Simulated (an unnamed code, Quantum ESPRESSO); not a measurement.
# Pb: work function by face, part 2 of 6

Which face of Pb holds its electrons most tightly, and does packing explain the order?

Quantum ESPRESSO 7.5; plane-wave DFT, PBE, GBRV ultrasoft pseudopotentials; geometry and cross-check by the unnamed code with PAW datasets.

So far. Step 2 (Geometry from the unnamed code of (111)): The relaxation lowers the energy by 6 meV an atom. Held were the atoms numbered 3; the forces quoted are those on the free ones.

## Step 3: SCF with pw.x of (111), PBE

Both faces of the slab are alike, so a plain periodic cell serves and symmetry is kept.

Level of this step: plane-wave DFT, PBE, GBRV ultrasoft pseudopotentials (Quantum ESPRESSO 7.5).

The input, 111.pbe.in:

```
&control
  prefix = '111.pbe'
  outdir = './out'
  pseudo_dir = './pseudo'
  calculation = 'scf'
  tprnfor = .true.
/
&system
  ibrav = 0
  nat = 5
  ntyp = 1
  ecutwfc = 40
  ecutrho = 200
  occupations = 'smearing'
  smearing = 'mv'
  degauss = 0.02
/
&electrons
  conv_thr = 1e-07
  mixing_beta = 0.4
  electron_maxstep = 120
  mixing_mode = 'local-TF'
/
ATOMIC_SPECIES
  Pb  207.2000  pb_pbe_v1.uspp.F.UPF
CELL_PARAMETERS angstrom
  3.50017856689006 0.00000000002887 0.00000000000000
  1.75008928342003 3.03124355672304 0.00000000000000
  0.00000000000000 0.00000000000000 27.43153533000000
ATOMIC_POSITIONS crystal
  Pb  0.666666666667 0.666666666667 0.287004435378
  Pb  -0.000000000000 -0.000000000000 0.390327558823
  Pb  0.333333333333 0.333333333333 0.500000000000
  Pb  0.666666666667 0.666666666667 0.609672458939
  Pb  0.000000000000 -0.000000000000 0.712995578934
K_POINTS automatic
  12 12 1 0 0 0
```

On the command line:

```console
$ OMP_NUM_THREADS=1 mpirun -n 4 pw.x -nk 4 -in 111.pbe.in > 111.pbe.out
```

Log:

```text
Program PWSCF v.7.5 starts
[citation notice left out]

     Parallel version (MPI & OpenMP), running on       4 processor cores
     Number of MPI processes:                 4
     Threads/MPI process:                     1

     MPI processes distributed on     1 nodes
[...]
Current dimensions of program PWSCF are:
     Max number of different atomic species (ntypx) = 10
     Max number of k-points (npk) =  40000
     Max angular momentum in pseudopotentials (lmaxx) =  4
     Message from routine setup:
     using ibrav=0 with symmetry is DISCOURAGED, use correct ibrav instead

     K-points division:     npool     =       4
     Subspace diagonalization in iterative solution of the eigenvalue problem:
     a serial algorithm will be used

     G-vector sticks info
     --------------------
     sticks:   dense  smooth     PW     G-vecs:    dense   smooth      PW
     Sum         595     475    151                93719    66971   11715

     Using Slab Decomposition

     bravais-lattice index     =            0
     lattice parameter (alat)  =       6.6144  a.u.
     unit-cell volume          =    1964.0736 (a.u.)^3
     number of atoms/cell      =            5
     number of atomic types    =            1
     number of electrons       =        70.00
     number of Kohn-Sham states=           42
     kinetic-energy cutoff     =      40.0000  Ry
     charge density cutoff     =     200.0000  Ry
     scf convergence threshold =      1.0E-07
     mixing beta               =       0.4000
     number of iterations used =            8  local-TF  mixing
     Exchange-correlation= SLA  PW   PBE  PBE
                           (   1   4   3   4   0   0   0)

     celldm(1)=   6.614379  celldm(2)=   0.000000  celldm(3)=   0.000000
     celldm(4)=   0.000000  celldm(5)=   0.000000  celldm(6)=   0.000000

     crystal axes: (cart. coord. in units of alat)
               a(1) = (   1.000000   0.000000   0.000000 )
               a(2) = (   0.500000   0.866025   0.000000 )
               a(3) = (   0.000000   0.000000   7.837182 )

     reciprocal axes: (cart. coord. in units 2 pi/alat)
               b(1) = (  1.000000 -0.577350  0.000000 )
               b(2) = ( -0.000000  1.154701  0.000000 )
               b(3) = (  0.000000  0.000000  0.127597 )

     PseudoPot. # 1 for Pb read from file:
     ./pseudo/pb_pbe_v1.uspp.F.UPF
     Pseudo is Ultrasoft + core correction, Zval = 14.0
     Generated by new atomic code, or converted to UPF format
     Using radial grid of  899 points,  6 beta functions with:
                l(1) =   0
                l(2) =   0
                l(3) =   1
                l(4) =   1
                l(5) =   2
                l(6) =   2
     Q(r) pseudized with  6 coefficients,  rinner =    1.000   1.000   1.000
                                                       1.000   1.000

     atomic species   valence    mass     pseudopotential
     Pb               14.00   207.20000     Pb( 1.00)

     12 Sym. Ops., with inversion, found ( 6 have fractional translation)

   Cartesian axes

     site n.     atom                  positions (alat units)
         1        Pb     tau(   1) = (   1.0000000   0.5773503   2.2493059  )
         2        Pb     tau(   2) = (   0.0000000   0.0000000   3.0590680  )
         3        Pb     tau(   3) = (   0.5000000   0.2886751   3.9185908  )
         4        Pb     tau(   4) = (   1.0000000   0.5773503   4.7781138  )
         5        Pb     tau(   5) = (   0.0000000   0.0000000   5.5878759  )

     number of k points=    19  Marzari-Vanderbilt smearing, width (Ry)=  0.0200
                       cart. coord. in units 2pi/alat
        k(    1) = (   0.0000000   0.0000000   0.0000000), wk =   0.0138889
        k(    2) = (  -0.0000000   0.0962250   0.0000000), wk =   0.0833333
        k(    3) = (  -0.0000000   0.1924501   0.0000000), wk =   0.0833333
        k(    4) = (  -0.0000000   0.2886751   0.0000000), wk =   0.0833333
        k(    5) = (  -0.0000000   0.3849002   0.0000000), wk =   0.0833333
        k(    6) = (  -0.0000000   0.4811252   0.0000000), wk =   0.0833333
        k(    7) = (   0.0000000  -0.5773503   0.0000000), wk =   0.0416667
        k(    8) = (   0.0833333   0.1443376   0.0000000), wk =   0.0833333
        k(    9) = (   0.0833333   0.2405626   0.0000000), wk =   0.1666667
        k(   10) = (   0.0833333   0.3367877   0.0000000), wk =   0.1666667
[...]
k(   19) = (   0.3333333  -0.5773503   0.0000000), wk =   0.0277778

     Dense  grid:    93719 G-vectors     FFT dimensions: (  30,  30, 240)

     Smooth grid:    66971 G-vectors     FFT dimensions: (  27,  27, 216)

     Check: negative core charge=   -0.000007

     Initial potential from superposition of free atoms

     starting charge      69.9882, renormalised to      70.0000

     negative rho (up, down):  8.430E-02 0.000E+00
     Starting wfcs are   45 randomized atomic wfcs

     Self-consistent Calculation

     iteration #  1     ecut=    40.00 Ry     beta= 0.40
     Davidson diagonalization with overlap
     ethr =  1.00E-02,  avg # of iterations =  2.7

     Threshold (ethr) on eigenvalues was too large:
     Diagonalizing with lowered threshold

     Davidson diagonalization with overlap
     ethr =  7.04E-05,  avg # of iterations =  5.2

     negative rho (up, down):  8.303E-02 0.000E+00

     total energy              =    -820.76036164 Ry
     estimated scf accuracy    <       0.05974010 Ry

     iteration #  2     ecut=    40.00 Ry     beta= 0.40
[...]
negative rho (up, down):  8.203E-02 0.000E+00

[...]
total energy              =    -820.75170881 Ry
     estimated scf accuracy    <       0.03814800 Ry

     iteration #  3     ecut=    40.00 Ry     beta= 0.40
[...]
negative rho (up, down):  8.330E-02 0.000E+00

[...]
total energy              =    -820.75524683 Ry
     estimated scf accuracy    <       0.00229541 Ry

     iteration #  4     ecut=    40.00 Ry     beta= 0.40
[...]
negative rho (up, down):  8.434E-02 0.000E+00

[...]
total energy              =    -820.75499920 Ry
     estimated scf accuracy    <       0.00184000 Ry

     iteration #  5     ecut=    40.00 Ry     beta= 0.40
[...]
negative rho (up, down):  8.287E-02 0.000E+00

[...]
total energy              =    -820.75510505 Ry
     estimated scf accuracy    <       0.00062624 Ry

     iteration #  6     ecut=    40.00 Ry     beta= 0.40
[...]
negative rho (up, down):  8.336E-02 0.000E+00

[...]
total energy              =    -820.75517596 Ry
     estimated scf accuracy    <       0.00024939 Ry

     iteration #  7     ecut=    40.00 Ry     beta= 0.40
[...]
negative rho (up, down):  8.684E-02 0.000E+00

[...]
total energy              =    -820.75534386 Ry
     estimated scf accuracy    <       0.00010240 Ry

     iteration #  8     ecut=    40.00 Ry     beta= 0.40
[...]
negative rho (up, down):  8.691E-02 0.000E+00

[...]
total energy              =    -820.75538492 Ry
     estimated scf accuracy    <       0.00001094 Ry

     iteration #  9     ecut=    40.00 Ry     beta= 0.40
[...]
negative rho (up, down):  8.641E-02 0.000E+00

[...]
total energy              =    -820.75540413 Ry
     estimated scf accuracy    <       0.00000307 Ry

     iteration # 10     ecut=    40.00 Ry     beta= 0.40
[...]
negative rho (up, down):  8.634E-02 0.000E+00

[...]
total energy              =    -820.75540483 Ry
     estimated scf accuracy    <       0.00000027 Ry

     iteration # 11     ecut=    40.00 Ry     beta= 0.40
[...]
negative rho (up, down):  8.642E-02 0.000E+00

[...]
End of self-consistent calculation

          k = 0.0000 0.0000 0.0000 (  8445 PWs)   bands (ev):

   -13.0363 -13.0323 -13.0316 -12.9986 -12.9986 -12.9772 -12.9772 -12.9759
   -12.9759 -12.9645 -12.9626 -12.9504 -12.9504 -12.9402 -12.9402 -12.8539
   -12.8539 -12.8522 -12.8522 -12.8477 -12.8477 -12.7522 -12.7522 -12.7364
   -12.7364  -7.3410  -7.0419  -6.2901  -5.2792  -4.5984   0.4972   1.8217
     3.7750   5.8545   7.2250   7.4127   8.7177   8.7520   9.9330   9.9330
    10.1594  10.1594

          k =-0.0000 0.0962 0.0000 (  8467 PWs)   bands (ev):

   -13.0295 -13.0258 -13.0254 -13.0009 -12.9831 -12.9824 -12.9821 -12.9619
   -12.9605 -12.9585 -12.9532 -12.9479 -12.9383 -12.9367 -12.9272 -12.8670
   -12.8610 -12.8572 -12.8512 -12.8471 -12.8438 -12.7602 -12.7521 -12.7467
   -12.7360  -7.2232  -6.9243  -6.1761  -5.1729  -4.5009   0.6294   1.9405
     3.8685   5.9235   7.3140   7.5142   8.5781   8.7451   8.7738   8.9575
     9.4462   9.4843

          k =-0.0000 0.1925 0.0000 (  8437 PWs)   bands (ev):

   -13.0397 -13.0281 -13.0249 -12.9886 -12.9754 -12.9696 -12.9654 -12.9572
   -12.9434 -12.9345 -12.9240 -12.9206 -12.9174 -12.9086 -12.8994 -12.8896
   -12.8668 -12.8635 -12.8420 -12.8412 -12.8317 -12.7786 -12.7717 -12.7523
   -12.7351  -6.8701  -6.5724  -5.8360  -4.8574  -4.2125   1.0171   2.2813
     4.0988   5.8905   6.4307   6.8747   7.1328   7.6754   7.9063   8.0827
     8.5565   8.5667

          k =-0.0000 0.2887 0.0000 (  8402 PWs)   bands (ev):

   -13.0675 -13.0510 -13.0434 -12.9863 -12.9857 -12.9677 -12.9520 -12.9437
   -12.9347 -12.9247 -12.9199 -12.9084 -12.9051 -12.8740 -12.8693 -12.8541
   -12.8524 -12.8316 -12.8097 -12.7990 -12.7976 -12.7937 -12.7844 -12.7525
   -12.7337  -6.2862  -5.9927  -5.2805  -4.3494  -3.7552   1.6220   2.7521
     3.7924   4.3361   4.8339   5.1771   6.0243   6.3296   7.1135   7.7231
     8.0693   8.1971

          k =-0.0000 0.3849 0.0000 (  8368 PWs)   bands (ev):

   -13.0964 -13.0759 -13.0638 -13.0068 -13.0022 -12.9904 -12.9654 -12.9568
   -12.9476 -12.9333 -12.9228 -12.9117 -12.8758 -12.8730 -12.8145 -12.8085
   -12.7969 -12.7940 -12.7883 -12.7706 -12.7552 -12.7544 -12.7469 -12.7368
   -12.7262  -5.4937  -5.2122  -4.5502  -3.7134  -3.2132   2.0268   2.2081
     2.4998   3.0670   3.4490   4.3434   4.4675   5.8265   7.0563   7.1742
     7.4123   8.1981

          k =-0.0000 0.4811 0.0000 (  8374 PWs)   bands (ev):

   -13.1175 -13.0940 -13.0786 -13.0320 -13.0138 -13.0032 -12.9918 -12.9702
   -12.9624 -12.9422 -12.9359 -12.9188 -12.8768 -12.8423 -12.7951 -12.7744
   -12.7652 -12.7651 -12.7529 -12.7413 -12.7382 -12.7316 -12.7165 -12.6947
   -12.6926  -4.5712  -4.3300  -3.7988  -3.1783  -2.8394   0.7660   1.2073
     1.5053   2.0707   2.6633   3.8362   4.9644   5.8963   6.6328   6.7981
     6.9928   7.7860

[...]
the Fermi energy is     4.1285 ev

!    total energy              =    -820.75540528 Ry
     estimated scf accuracy    <       0.00000003 Ry
     smearing contrib. (-TS)   =      -0.00095185 Ry
     internal energy E=F+TS    =    -820.75445343 Ry

     The total energy is F=E-TS. E is the sum of the following terms:
     one-electron contribution =   -3294.94134892 Ry
     hartree contribution      =    1682.76082593 Ry
     xc contribution           =    -316.83900859 Ry
     ewald contribution        =    1108.26507815 Ry

     convergence has been achieved in  11 iterations

     negative rho (up, down):  8.642E-02 0.000E+00

     Forces acting on atoms (cartesian axes, Ry/au):

     atom    1 type  1   force =     0.00000000   -0.00000000    0.00004814
     atom    2 type  1   force =     0.00000000   -0.00000000    0.00009495
     atom    3 type  1   force =    -0.00000000   -0.00000000    0.00000000
     atom    4 type  1   force =    -0.00000000    0.00000000   -0.00009495
     atom    5 type  1   force =    -0.00000000    0.00000000   -0.00004814

     Total force =     0.000151     Total SCF correction =     0.000177
     SCF correction compared to forces is large: reduce conv_thr to get better values

[...]
=------------------------------------------------------------------------------=
   JOB DONE.
=------------------------------------------------------------------------------=
```

Hardware: 4 MPI ranks of Arm Neoverse N1, shared host.

This step gave:

| Property | Result |
| --- | --- |
| free energy | -11166.9462 eV |
| Fermi energy | 4.128 eV |

## Step 4: Electrostatic potential of (111)

The vacuum level is read from the electrostatic potential (plot_num = 11), averaged over planes.

The input, 111.pbe.pot.in:

```
&inputpp
  prefix = '111.pbe'
  outdir = './out'
  filplot = '111.pbe.pot.dat'
  plot_num = 11
/
```

On the command line:

```console
$ OMP_NUM_THREADS=1 mpirun -n 4 pp.x -in 111.pbe.pot.in > 111.pbe.pot.out
```

Log:

```text
[banner, memory and clock lines left out]
Program POST-PROC v.7.5 starts

          URL

     ./out/111.pbe.save/

     IMPORTANT: XC functional enforced from input :
     Exchange-correlation= PBE
                           (   1   4   3   4   0   0   0)
     Any further DFT definition will be discarded
     Please, verify this is what you really want

     Check: negative core charge=   -0.000007

     negative rho (up, down):  8.642E-02 0.000E+00

     Calling punch_plot, plot_num =  11
     Writing data to file  111.pbe.pot.dat
     Message from routine chdens:
     namelist plot not found or invalid, exiting
```

Numbers from this step:

| Item | Value |
| --- | --- |
| work function of the upper face | 3.743 eV |
| slope of the potential above | 8.00e-4 eV/Å |
| upper vacuum line continued to the top atoms, over the Fermi level | 3.739 eV |
| work function of the lower face | 3.743 eV |
| slope of the potential below | -5.81e-4 eV/Å |
| lower vacuum line continued to the bottom atoms, over the Fermi level | 3.740 eV |

The potential energy, planar mean oscillates, so the rows of the table below give means over windows of 2.97 Å about each position, cut where the curve ends. Its maxima inside the range that stand out by 2 % of the span (Å: eV): 9.3: 1.05, 12.2: 1.60, 15.2: 1.60, 18.2: 1.05. Its minima: 7.9: -16.2, 10.7: -16.2, 13.7: -16.3, 16.7: -16.2, 19.5: -16.2.

Electrostatic potential energy of an electron; zero at the Fermi level. The potential energy, planar mean by z; means over each step:

```
z (Å)  potential energy, planar mean (eV)
 1.49                                3.74
 4.46                                3.67
 7.42                               -5.87
10.39                               -6.38
13.36                               -6.25
16.33                               -6.22
19.30                               -6.33
22.27                                3.39
25.24                                3.74
```

## Step 5: SCF with pw.x of (111), LDA

The same atoms under a second functional.

Level of this step: plane-wave DFT, LDA, GBRV ultrasoft pseudopotentials (Quantum ESPRESSO 7.5).

111.lda.in is the input of step 3 with these lines changed:

```diff
@@ -1,3 +1,3 @@
 &control
-  prefix = '111.pbe'
+  prefix = '111.lda'
   outdir = './out'
@@ -24,3 +24,3 @@
 ATOMIC_SPECIES
-  Pb  207.2000  pb_pbe_v1.uspp.F.UPF
+  Pb  207.2000  pb_lda_v1.uspp.F.UPF
 CELL_PARAMETERS angstrom
```

On the command line:

```console
$ OMP_NUM_THREADS=1 mpirun -n 4 pw.x -nk 4 -in 111.lda.in > 111.lda.out
```

Log:

```text
[banner, memory and clock lines left out]
Program PWSCF v.7.5 starts
[...]
Message from routine setup:
[...]
number of electrons       =        70.00
     number of Kohn-Sham states=           42
     kinetic-energy cutoff     =      40.0000  Ry
     charge density cutoff     =     200.0000  Ry
[...]
number of k points=    19  Marzari-Vanderbilt smearing, width (Ry)=  0.0200
[...]
Dense  grid:    93719 G-vectors     FFT dimensions: (  30,  30, 240)
[...]
negative rho (up, down):  8.489E-02 0.000E+00
     Starting wfcs are   45 randomized atomic wfcs
[...]
negative rho (up, down):  8.346E-02 0.000E+00
[...]
estimated scf accuracy    <       0.05730104 Ry
[...]
negative rho (up, down):  8.201E-02 0.000E+00
[...]
estimated scf accuracy    <       0.03550087 Ry
[...]
negative rho (up, down):  8.355E-02 0.000E+00
[...]
estimated scf accuracy    <       0.00185866 Ry
[...]
negative rho (up, down):  8.459E-02 0.000E+00
[...]
estimated scf accuracy    <       0.00161339 Ry
[...]
negative rho (up, down):  8.315E-02 0.000E+00
[...]
estimated scf accuracy    <       0.00058748 Ry
[...]
negative rho (up, down):  8.374E-02 0.000E+00
[...]
estimated scf accuracy    <       0.00020377 Ry
[...]
negative rho (up, down):  8.690E-02 0.000E+00
[...]
estimated scf accuracy    <       0.00008124 Ry
[...]
negative rho (up, down):  8.702E-02 0.000E+00
[...]
estimated scf accuracy    <       0.00000983 Ry
[...]
negative rho (up, down):  8.652E-02 0.000E+00
[...]
estimated scf accuracy    <       0.00000364 Ry
[...]
negative rho (up, down):  8.656E-02 0.000E+00
[...]
estimated scf accuracy    <       0.00000036 Ry
[...]
negative rho (up, down):  8.662E-02 0.000E+00
[...]
the Fermi energy is     3.7711 ev
!    total energy              =    -820.09366031 Ry
     estimated scf accuracy    <       0.00000004 Ry
     smearing contrib. (-TS)   =      -0.00101879 Ry
     internal energy E=F+TS    =    -820.09264152 Ry
[...]
one-electron contribution =   -3295.60541036 Ry
     hartree contribution      =    1682.64427505 Ry
     xc contribution           =    -315.39658437 Ry
     ewald contribution        =    1108.26507815 Ry
     convergence has been achieved in  11 iterations
     negative rho (up, down):  8.662E-02 0.000E+00
[...]
Total force =     0.016977     Total SCF correction =     0.000982
[...]
```

This step gave:

```
free energy  : -11157.9427 eV
Fermi energy : 3.771 eV
```

## Step 6: Electrostatic potential of (111)

The input, 111.lda.pot.in:

```
&inputpp
  prefix = '111.lda'
  outdir = './out'
  filplot = '111.lda.pot.dat'
  plot_num = 11
/
```

On the command line:

```console
$ OMP_NUM_THREADS=1 mpirun -n 4 pp.x -in 111.lda.pot.in > 111.lda.pot.out
```

Hardware: 4 MPI ranks.

Read from the output:

| Quantity | Value |
| --- | --- |
| work function of the upper face | 4.068 eV |
| slope of the potential above | 5.84e-4 eV/Å |
| upper vacuum line continued to the top atoms, over the Fermi level | 4.065 eV |
| work function of the lower face | 4.068 eV |
| slope of the potential below | -4.21e-4 eV/Å |
| lower vacuum line continued to the bottom atoms, over the Fermi level | 4.066 eV |

On (111) the work function under LDA lies +0.33 eV from PBE's.

(Part 2 of 6 ends here.)

[Logs are printed without paths, hosts, clocks, repeated set-up lines and the standing remarks that a program may print on its own settings, such as how far it seeks lower states.]

[Hosts, paths, dates, database ids (printed as entryN), source tags and the programs' standing remarks are cut or masked in the printed files.]

[Maps of the electrostatic potential energy from the unnamed code leave out the sawtooth potential of an applied field or a dipole correction, so their vacuum need not be flat; planar profiles and work functions include it.]
